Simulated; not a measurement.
# Stack of 1T-CrSeTe under ZrSi2P4, shifted by two thirds of the diagonal in a perpendicular field

What dipole does a perpendicular field induce in the stack of 1T-CrSeTe under ZrSi2P4, shifted by two thirds of the diagonal? A positive field points along +c.

Program: an electronic-structure code. Level of theory: plane-wave DFT, LDA+U, built-in PAW. Results are calculated unless marked as measured.

### Step 1. The structure

The cell holds 10 atoms: 1 Te, 1 Cr, 1 Se, 4 P, 2 Si and 1 Zr. Cell: a = 3.465 Å, b = 3.465 Å, c = 61.449 Å, α = 90.0°, β = 90.0°, γ = 120.0°. Regions: layer 1: 1T-CrSeTe, 3 atoms (1 Te, 1 Cr and 1 Se); layer 2: ZrSi2P4, 7 atoms (4 P, 2 Si and 1 Zr). Vacuum lies along c.

Coordinates:

```cif
data_structure
_symmetry_space_group_name_H-M 'P 1'
_symmetry_Int_Tables_number 1
_cell_length_a 3.4650
_cell_length_b 3.4650
_cell_length_c 61.4492
_cell_angle_alpha 90.000
_cell_angle_beta 90.000
_cell_angle_gamma 120.000
_cell_volume 638.93
loop_
_atom_site_label
_atom_site_type_symbol
_atom_site_fract_x
_atom_site_fract_y
_atom_site_fract_z
_atom_site_occupancy
Te1 Te 0.66667 0.33333 0.37592 1
Cr2 Cr 0.00000 0.00000 0.40439 1
Se3 Se 0.33333 0.66667 0.42819 1
P4 P 0.66667 0.33333 0.47945 1
Si5 Si 0.00000 0.00000 0.48993 1
P6 P 0.00000 0.00000 0.52427 1
Zr7 Zr 0.66667 0.33333 0.55176 1
P8 P 0.00000 0.00000 0.57926 1
Si9 Si 0.00000 0.00000 0.61359 1
P10 P 0.66667 0.33333 0.62408 1
```

### Step 2. Relaxing the slab

The starting cell is a guess, so the in-plane lattice and the atoms are relaxed first, with the slab cut off from its images along the normal.

File input.yaml:

```yaml
crystal:
  lattice:
    - [3.465, 0.0, 0.0]
    - [-1.7325, 3.0007780241, 0.0]
    - [0.0, 0.0, 61.4492073966]
  atoms:
    - { symbol: Te, position: [0.6666666667, 0.3333333333, 0.3759202271] }
    - { symbol: Cr, position: [0.0, 0.0, 0.4043888059], spin: 3.0 }
    - { symbol: Se, position: [0.3333333333, 0.6666666667, 0.4281858051] }
    - { symbol: P, position: [0.6666666667, 0.3333333333, 0.4794476542] }
    - { symbol: Si, position: [0.0, 0.0, 0.4899349781] }
    - { symbol: P, position: [0.0, 0.0, 0.5242722802] }
    - { symbol: Zr, position: [0.6666666667, 0.3333333333, 0.5517637136] }
    - { symbol: P, position: [0.0, 0.0, 0.5792551469] }
    - { symbol: Si, position: [0.0, 0.0, 0.613592449] }
    - { symbol: P, position: [0.6666666667, 0.3333333333, 0.6240797729] }
  periodic: [true, true, false]
magnetization:
  spin_polarized: true
kpoints:
  mp_grid: { grid: [12, 12, 1] }
hamiltonian:
  xc: lda
  hubbard: { sites: [{ species: Cr, l: d, u_eff: 3.0 }] }
scf:
  occupations: { method: fermi_dirac, width: 0.05 }
  convergence: { dr2_threshold: 1.0e-09 }
relax:
  f_tol: 0.004
  max_steps: 90
  cell: {}
output:
  write_potential: true
  write_density: true
  volumetric_format: npy
```

Launch:

```bash
$ dft run input.yaml --threads 4 --pin off --max-ram 12288MiB --backend cpu --events-out ev --progress --plain --runs-dir out
```

Numbers of over 12 decimals in the logs are rounded to 6 here.

What it wrote:

```text
Warning: relax.cell: scf.convergence.dr2_threshold = 1e-9 eV is looser than the 1.56857215312e-10 eV advised for a relaxation that steers and ends on the stress (1e-10 eV for each atom of the cell: 10, times the square of relax.cell.stress_2d_tol = 0.05 N/m over 25.2 Å (the atoms' height at the walk's start and 5 Å past either face), 1.980e-2 GPa, over a crystal's default 0.05). What an SCF threshold leaves in a stress goes as its square root, and in the free energy as the threshold itself, and one threshold admits the most on a small cell: [figures from the program's tests cut] Set scf.convergence.dr2_threshold to 1.56857215312e-10 eV or tighter. [rest of the remark cut]
Te: projections on atomic orbitals take those of the free atom [Kr] 4d10 5s2 5p4, of charge +0.00 (hamiltonian.pseudopotentials.projection_atoms); the dataset's partial waves leave at most 7.8e-6 of an orbital's norm unspanned inside its sphere
Cr: projections on atomic orbitals take those of the free atom [Ne] 3s2 3p6 3d5 4s1, of charge +0.00 (hamiltonian.pseudopotentials.projection_atoms); the dataset's partial waves leave at most 7.0e-7 of an orbital's norm unspanned inside its sphere
Se: projections on atomic orbitals take those of the free atom [Ar] 3d10 4s2 4p4, of charge +0.00 (hamiltonian.pseudopotentials.projection_atoms); the dataset's partial waves leave at most 2.3e-6 of an orbital's norm unspanned inside its sphere
P: projections on atomic orbitals take those of the free atom [Ne] 3s2 3p3, of charge +0.00 (hamiltonian.pseudopotentials.projection_atoms); the dataset's partial waves leave at most 1.0e-7 of an orbital's norm unspanned inside its sphere
Si: projections on atomic orbitals take those of the free atom [Ne] 3s2 3p2, of charge +0.00 (hamiltonian.pseudopotentials.projection_atoms); the dataset's partial waves leave at most 6.1e-8 of an orbital's norm unspanned inside its sphere
Zr: projections on atomic orbitals take those of the free atom [Ar 3d10] 4s2 4p6 4d2 5s2, of charge +0.00 (hamiltonian.pseudopotentials.projection_atoms); the dataset's partial waves leave at most 4.4e-6 of an orbital's norm unspanned inside its sphere
Engine: dft, aarch64-unknown-linux-gnu
Pseudopotentials: kind: paw
Pseudopotential: Te, paw, valence charge 16, recommended cutoff 420 eV (normal), Te.paw
Pseudopotential: Cr, paw, valence charge 14, recommended cutoff 420 eV (normal), Cr.paw
Pseudopotential: Se, paw, valence charge 16, recommended cutoff 420 eV (normal), Se.paw
Pseudopotential: P, paw, valence charge 5, recommended cutoff 420 eV (normal), P.paw
Pseudopotential: Si, paw, valence charge 4, recommended cutoff 420 eV (normal), Si.paw
Pseudopotential: Zr, paw, valence charge 12, recommended cutoff 420 eV (normal), Zr.paw
Functional definition: SPW92
  exchange = slater_x
  correlation = pw_c
Crystal: 10 atoms, lattice volume = 638.930 Å³
Basis set: ecut = 420 eV, 12439 PW (Γ)
Bands: 55, of which v1, the nominal top of the filled ones, is band 43 counted from 1 (42 counted from 0)
Symmetry: 6 space group operations
Space group: P3m1 (ITA 156), of the structure as read, at distance tolerance 8.6e-5 Å
Magnetic group: BNS 156.49 (UNI 1279), of the structure as read, at distance tolerance 8.6e-5 Å
k-points: 19 of 144 (time reversal used)
Non-local potential: Te, projectors of the file, l = 0: 2, l = 1: 2, l = 2: 2, l = 3: 2
Non-local potential: Cr, projectors of the file, l = 0: 3, l = 1: 2, l = 2: 3, l = 3: 1
Non-local potential: Se, projectors of the file, l = 0: 2, l = 1: 2, l = 2: 3, l = 3: 1
Non-local potential: P, projectors of the file, l = 0: 2, l = 1: 2, l = 2: 2
Non-local potential: Si, projectors of the file, l = 0: 2, l = 1: 2, l = 2: 2
Non-local potential: Zr, projectors of the file, l = 0: 3, l = 1: 2, l = 2: 2, l = 3: 2
PAW form: soft (Blöchl's): semilocal exchange-correlation on the pseudo side does not see the compensation charge
PAW frozen core: Te, regenerated for the run's functional, and the local potential with it (the file was generated under x = pbe(κ = 0.804, μ = 0.219515), c = pbe(β = 0.066725))
PAW frozen core: Cr, regenerated for the run's functional, and the local potential with it (the file was generated under x = pbe(κ = 0.804, μ = 0.219515), c = pbe(β = 0.066725))
PAW frozen core: Se, regenerated for the run's functional, and the local potential with it (the file was generated under x = pbe(κ = 0.804, μ = 0.219515), c = pbe(β = 0.066725))
PAW frozen core: P, regenerated for the run's functional, and the local potential with it (the file was generated under x = pbe(κ = 0.804, μ = 0.219515), c = pbe(β = 0.066725))
PAW frozen core: Si, regenerated for the run's functional, and the local potential with it (the file was generated under x = pbe(κ = 0.804, μ = 0.219515), c = pbe(β = 0.066725))
PAW frozen core: Zr, regenerated for the run's functional, and the local potential with it (the file was generated under x = pbe(κ = 0.804, μ = 0.219515), c = pbe(β = 0.066725))
PAW one-centre angular grid: Te, 590 points (default); XC on 64 Gauss nodes
PAW one-centre angular grid: Cr, 590 points (default); XC on 64 Gauss nodes
PAW one-centre angular grid: Se, 590 points (default); XC on 64 Gauss nodes
PAW one-centre angular grid: P, 110 points (default); XC on 64 Gauss nodes
PAW one-centre angular grid: Si, 110 points (default); XC on 64 Gauss nodes
PAW one-centre angular grid: Zr, 590 points (default); XC on 64 Gauss nodes
Starting moments: Σ|m| = 3 μB on 1 of 10 sites
Initial wavefunctions: pseudopotential atomic-orbital guess
Functional: x = slater, c = lda
SCF iter   1: F=—  HF=-23737.216392 eV  |F-HF|=—  |Δ(HF+E_count)|=         —  Δρ=5.25e-2 (↑5.25e-2 ↓2.23e-2)  dr2=3.51e2  dr2_m=1.77e0  M=1.016 μB ∫|m|=1.955 μB  β_m=0.30  ethr=3.10e-3  ⟨swp⟩=16.8  Hψ=15045  notcnv=0  defer=4
preconditioner: auto → none  [metal: Δε(μ)=0.041 eV  Ē_g=8.372 eV  σ=0.050 eV  W_gap=0.20  n_scr=38 (ndim 8)  ℏωp=10.4 eV  f_vac=0.682  D(μ)=2.18/eV (n_scr^D=14)  sad-step TF]
SCF iter   2: F=—  HF=-23734.641606 eV  |F-HF|=—  |Δ(HF+E_count)|=    2.57e0  Δρ=4.25e-2 (↑4.25e-2 ↓2.44e-2)  dr2=5.01e1  dr2_m=5.97e-1  M=2.289 μB ∫|m|=3.065 μB  β_m=1.00  ethr=3.10e-3  ⟨swp⟩=5.4  Hψ=5856  notcnv=0  defer=121
SCF iter   3: F=—  HF=-23907.066152 eV  |F-HF|=—  |Δ(HF+E_count)|=    1.72e2  Δρ=9.57e-2 (↑6.46e-2 ↓9.57e-2)  dr2=3.77e4  dr2_m=3.19e0  M=0.384 μB ∫|m|=0.781 μB  β_m=0.30  ethr=3.10e-3  ⟨swp⟩=31.7  Hψ=41767  notcnv=0  defer=230
[...]
SCF iter  41: F=—  HF=-23733.153158 eV  |F-HF|=—  |Δ(HF+E_count)|=  5.17e-10  Δρ=7.02e-7 (↑7.02e-7 ↓3.39e-7)  dr2=1.06e-8  dr2_m=1.17e-9  M=2.664 μB ∫|m|=4.046 μB  β_m=0.27  ethr=2.81e-10  ⟨swp⟩=1.7  Hψ=2146  notcnv=0  defer=125
SCF iter  42: F=—  HF=-23733.153158 eV  |F-HF|=—  |Δ(HF+E_count)|=   2.71e-9  Δρ=2.81e-7 (↑2.39e-7 ↓2.81e-7)  dr2=2.05e-9  dr2_m=2.40e-10  M=2.664 μB ∫|m|=4.046 μB  β_m=0.35  ethr=1.23e-11  ⟨swp⟩=3.2  Hψ=3977  notcnv=0  defer=125
SCF iter  43: F=—  HF=-23733.153158 eV  |F-HF|=—  |Δ(HF+E_count)|=  5.82e-10  Δρ=1.65e-7 (↑1.65e-7 ↓1.31e-7)  dr2=3.55e-9  dr2_m=6.63e-11  M=2.664 μB ∫|m|=4.046 μB  β_m=0.31  ethr=2.38e-12  ⟨swp⟩=2.9  Hψ=4128  notcnv=0  defer=125
SCF iter  44: F=—  HF=-23733.153158 eV  |F-HF|=—  |Δ(HF+E_count)|=  1.09e-10  Δρ=1.29e-7 (↑1.29e-7 ↓8.17e-8)  dr2=5.39e-9  dr2_m=3.67e-11  M=2.664 μB ∫|m|=4.046 μB  β_m=0.26  ethr=2.38e-12  ⟨swp⟩=2.8  Hψ=3006  notcnv=0  defer=125
iter 45 met the thresholds in force, and the SCF goes on: an eigenvalue changes by 5.28 meV, over its tolerance of 1.00 meV (output.eigenvalues, Limitations)
SCF iter  45: F=-23733.153158 eV  HF=-23733.153158 eV  |F-HF|=6.91e-10  |Δ(HF+E_count)|=  6.18e-11  Δρ=9.23e-8 (↑9.23e-8 ↓6.44e-8)  dr2=8.12e-10  dr2_m=2.41e-11  M=2.664 μB ∫|m|=4.046 μB  β_m=0.23  ethr=1.16e-12  ⟨swp⟩=2.0  Hψ=5363  notcnv=0
SCF iter  46: F=-23733.153158 eV  HF=-23733.153158 eV  |F-HF|=6.86e-9  |Δ(HF+E_count)|=  2.87e-10  Δρ=1.08e-7 (↑1.08e-7 ↓5.43e-8)  dr2=6.82e-9  dr2_m=2.37e-11  M=2.664 μB ∫|m|=4.046 μB  β_m=0.15  ethr=1.00e-12  ⟨swp⟩=2.2  Hψ=2244  notcnv=0  defer=125  recentre
SCF iter  47: F=-23733.153158 eV  HF=-23733.153158 eV  |F-HF|=5.41e-9  |Δ(HF+E_count)|=  2.00e-10  Δρ=6.99e-8 (↑6.99e-8 ↓5.33e-8)  dr2=5.55e-9  dr2_m=8.09e-12  M=2.664 μB ∫|m|=4.046 μB  β_m=0.09  ethr=1.00e-12  ⟨swp⟩=2.2  Hψ=2203  notcnv=0  defer=125
iter 48 met the thresholds in force, and the SCF goes on: an eigenvalue changes by 1.16 meV, over its tolerance of 1.00 meV (output.eigenvalues, Limitations)
SCF iter  48: F=-23733.153158 eV  HF=-23733.153158 eV  |F-HF|=5.24e-10  |Δ(HF+E_count)|=  1.13e-10  Δρ=3.45e-8 (↑3.45e-8 ↓2.47e-8)  dr2=5.21e-11  dr2_m=4.01e-12  M=2.664 μB ∫|m|=4.046 μB  β_m=1.00  ethr=1.00e-12  ⟨swp⟩=1.4  Hψ=4492  notcnv=0
Mixer restart at iter 48: flushing history
SCF iter  49: F=-23733.153157 eV  HF=-23733.153158 eV  |F-HF|=3.33e-7  |Δ(HF+E_count)|=   3.28e-9  Δρ=4.61e-7 (↑4.61e-7 ↓2.63e-7)  dr2=3.34e-7  dr2_m=1.59e-10  M=2.664 μB ∫|m|=4.046 μB  β_m=1.00  ethr=1.00e-12  ⟨swp⟩=2.7  Hψ=2720  notcnv=0  defer=125  κ⁻¹=1.0e0(r=1)
SCF iter  50: F=-23733.153158 eV  HF=-23733.153158 eV  |F-HF|=2.91e-9  |Δ(HF+E_count)|=   2.95e-9  Δρ=8.50e-8 (↑8.50e-8 ↓5.77e-8)  dr2=2.62e-9  dr2_m=2.69e-12  M=2.664 μB ∫|m|=4.046 μB  β_m=1.00  ethr=1.00e-12  ⟨swp⟩=2.6  Hψ=2629  notcnv=0  defer=125  κ⁻¹=1.5e-3(r=2)
SCF iter  51: F=-23733.153158 eV  HF=-23733.153158 eV  |F-HF|=6.44e-10  |Δ(HF+E_count)|=  1.38e-10  Δρ=2.54e-8 (↑2.54e-8 ↓2.04e-8)  dr2=1.88e-10  dr2_m=4.24e-13  M=2.664 μB ∫|m|=4.046 μB  ethr=1.00e-12  ⟨swp⟩=1.1  Hψ=4718  notcnv=0
SCF 1 converged in 51 iterations: F = -23733.153158 eV  dr2 = 1.88e-10
a single-point calculation of the run's input, under the relaxation's own `scf.mixing.negative_modes` where the relaxation goes by `scf.lower_state_search: light` itself or types `scf.max_iter`, was made at the relaxed geometry, from the atoms, in 51 SCF iterations in all. It converged -0.0 meV from the relaxation's final energy, with moments (-0.16, 2.96, -0.23, -0.02, 0.00, -0.01, -0.01, 0.00, 0.00, 0.00 Bohr magnetons, atom by atom), which does not count as lower, and the relaxation's result stands. No further magnetic order was relaxed to its end, and one can end lower (see `relax.adjacent_minimum`).
SCF converged after 7 iterations
Magnetization: 2.6638 μB (44.3319 up, 41.6681 down)
Absolute magnetization: 4.0301 μB (∫|ρ↑−ρ↓|, with the PAW one-centre terms)
Spin contamination: 0.4928 ħ² per cell (⟨S²⟩ above its minimum at these occupations)
Per-site moments (μB) at R_I (Å): [(-0.163003, 1.133472), (2.958450, 1.008375), (-0.229330, 1.008375), (-0.023564, 0.936853), (-0.00478443, 0.917712), (-0.00720094, 0.917712), (-0.0061027, 1.062473), (-0.00275711, 0.917686), (-0.00126731, 0.917686), (-0.00223344, 0.936177)]
Free energy (F): -23733.153158 eV
Harris-Foulkes:  -23733.153156 eV  (|F-HF|=1.75e-6)
Internal energy: -23733.127115 eV  (E = F + TS)
E sigma→0 (E₀):  -23733.140137 eV
Entropy (-TS):   -0.026042 eV (-2.604 meV/atom)
Fermi energy:    -5.533695 eV
--- Per-component energies (eV) ---
  E_band       = -2202.137899
  E_kinetic    = 1347.834423
  E_local      = -603745.444605  (includes V_loc(G=0)·N_el)
  E_nonlocal   = -527.239552
  E_hartree    = 301087.437256
  E_xc         = -882.704321
  E_vxc        = -911.951013  (∫ρ·V_xc dr)
  E_hubbard    = 1.772304  (on-site DFT+U / exact-exchange correction)
  E_vhub       = -3.869732  (the Hubbard potential's part of the band-sum identity)
  E_paw        = -13463.173647  (= ΣΔE_a)
  E_vpaw       = -536.347380  (= ΣTr[D̂ρ^β])
  E_aug_tail   = -0.000397  (compensation charges beyond the density's cutoff)
  E_ewald      = 292444.121809
  E_core_change = 4.269617  (= ΣΔE_core)
  E_smearing   = -0.026042  (= −TS)
  E_closure    = -0.000000  (closes the sum)
  Σ components = -23733.153158   (vs F -23733.153158, Δ=0.00e0)
--- Forces (eV/Å), atoms counted from 1 ---
  atom   1  Te     0.00000000    -0.00000000     0.00037421
  atom   2  Cr    -0.00000000     0.00000000    -0.00086535
  atom   3  Se     0.00000000    -0.00000000     0.00035379
  atom   4  P     -0.00000000     0.00000000    -0.00075346
  atom   5  Si     0.00000000    -0.00000000     0.00119445
  atom   6  P     -0.00000000     0.00000000    -0.00118882
  atom   7  Zr    -0.00000000     0.00000000     0.00017310
  atom   8  P     -0.00000000     0.00000000     0.00071806
  atom   9  Si     0.00000000    -0.00000000    -0.00087351
  atom  10  P     -0.00000000     0.00000000     0.00021244
  max |Σ_I F_I| component: 6.55e-4 eV/Å
--- 2D stress c σ (N/m, compression-positive) ---
        0.006827      -0.000000      -0.000000
       -0.000000       0.006827      -0.000000
       -0.000000      -0.000000       0.000000
  P = ½ c Tr σ = 0.0068 N/m
--- Band table (eV; the first three rows and the last of 38) ---
  k-point 0 ↑: bands = [... 39 lower, -6.5166, -5.4564, -5.4564, -5.4159, -4.5186, -4.1666, -4.1666, -2.9348, ... 8 higher]
  k-point 1 ↑: bands = [... 39 lower, -6.5178, -5.6485, -5.5979, -5.4769, -4.8266, -4.2457, -4.2424, -3.0829, ... 8 higher]
  k-point 2 ↑: bands = [... 39 lower, -6.3354, -6.1536, -5.9740, -5.9341, -5.0839, -4.8385, -4.5059, -3.8383, ... 8 higher]
  k-point 18 ↓: bands = [... 39 lower, -7.0638, -6.6583, -5.9773, -4.2723, -3.3913, -3.3426, -2.6323, -2.6248, ... 8 higher]
  the weakly bound empty levels are not read free of the cell's end (hubbard_term)
--- Relaxed structure (9 steps of the walk, 9 accepted, 2 SCFs on fresh bases) ---
  F+E_penalty+E_count = -23733.15315766 eV   max|allowed force component| = 1.260e-3 eV/Å   (the final SCF, on the basis selected at the relaxed cell)
  cell:  # Å, volume = 668.9381 Å³
    - [3.545435, 0, 0]
    - [-1.772717, 3.070437, 0]
    - [0, 0, 61.4492073966]
  atoms:
    - { symbol: Te, position: [0.666667, 0.333333, 0.378967] }
    - { symbol: Cr, position: [-2.2204460497026775e-17, -7.401486830726671e-18, 0.408799] }
    - { symbol: Se, position: [0.333333, 0.666667, 0.430546] }
    - { symbol: P, position: [0.666667, 0.333333, 0.472669] }
    - { symbol: Si, position: [-2.2204460497026775e-17, -7.401486830726673e-18, 0.488681] }
    - { symbol: P, position: [-2.2204460497026775e-17, -7.401486830726673e-18, 0.524886] }
    - { symbol: Zr, position: [0.666667, 0.333333, 0.550402] }
    - { symbol: P, position: [-2.2204460497026775e-17, -7.401486830726673e-18, 0.575844] }
    - { symbol: Si, position: [-2.2204460497026775e-17, -7.401486830726671e-18, 0.612047] }
    - { symbol: P, position: [0.666667, 0.333333, 0.627998] }
```

It took 23 min on 4 threads of Arm Neoverse V2, shared host; peak memory 2.6 GiB; 1.5 h of CPU time.

The steps of the relaxation:

```tsv
step	energy less that of the first step (eV)	largest force component (eV/Å)	volume (Å³)
1	0.0000	3.4673	638.93
2	-1.5582	1.3533	646.57
3	-1.7885	0.3310	653.19
4	-1.8095	0.1724	664.03
5	-1.8125	0.0474	668.77
6	-1.8131	0.0203	668.01
7	-1.8132	0.0095	668.74
8	-1.8133	0.0010	668.57
9*	-1.8169	0.0008	668.57
10	-1.8169	0.0013	668.94
11*	-1.8169	0.0013	668.94
11*	-1.8169	0.0013	668.94
```

Relaxation steps marked * repeat the geometry before them on a plane-wave basis chosen anew for their cell, so energy and pressure can jump there.

Forces are held to the 6 operations that the run works with; a distortion that breaks them can't arise in this run.

```tsv
cell as run	before	after	change
a (Å)	3.465	3.545	+2.3 %
b (Å)	3.465	3.545	+2.3 %
```

The atoms that moved most (Å, along periodic axes as changes of fractional coordinates times the final cell, across vacuum about the mean position):

```tsv
atom	dx	dy	dz	length
P4	0.000	0.000	-0.417	0.417
Cr2	0.000	0.000	0.271	0.271
P10	0.000	0.000	0.241	0.241
P8	0.000	0.000	-0.210	0.210
Te1	0.000	0.000	0.187	0.187
Se3	0.000	0.000	0.145	0.145
Si9	0.000	0.000	-0.095	0.095
Zr7	0.000	0.000	-0.084	0.084
```

Numbers from this step:

| Quantity | Value |
| --- | --- |
| energy at zero smearing | -23733.1401 eV |
| total moment | 2.664 μB |

Site moment by atom:

```tsv
atom	site moment (μB)
Te1	-0.16
Cr2	2.96
Se3	-0.23
P4	-0.02
Si5	0.00
P6	-0.01
Zr7	-0.01
P8	0.00
Si9	0.00
P10	0.00
```

The lattice constant a goes from 3.465 to 3.545 Å.

[end of part 1 of 4]

[Logs are printed without paths, hosts, clocks, repeated set-up lines and the standing remarks that a program may print on its own settings, such as how far it seeks lower states.]

[Hosts, paths, dates, database ids (printed as entryN), source tags and the programs' standing remarks are cut or masked in the printed files.]

[Maps of the electrostatic potential energy from the program leave out the sawtooth potential of an applied field or a dipole correction, so their vacuum need not be flat; planar profiles and work functions include it.]
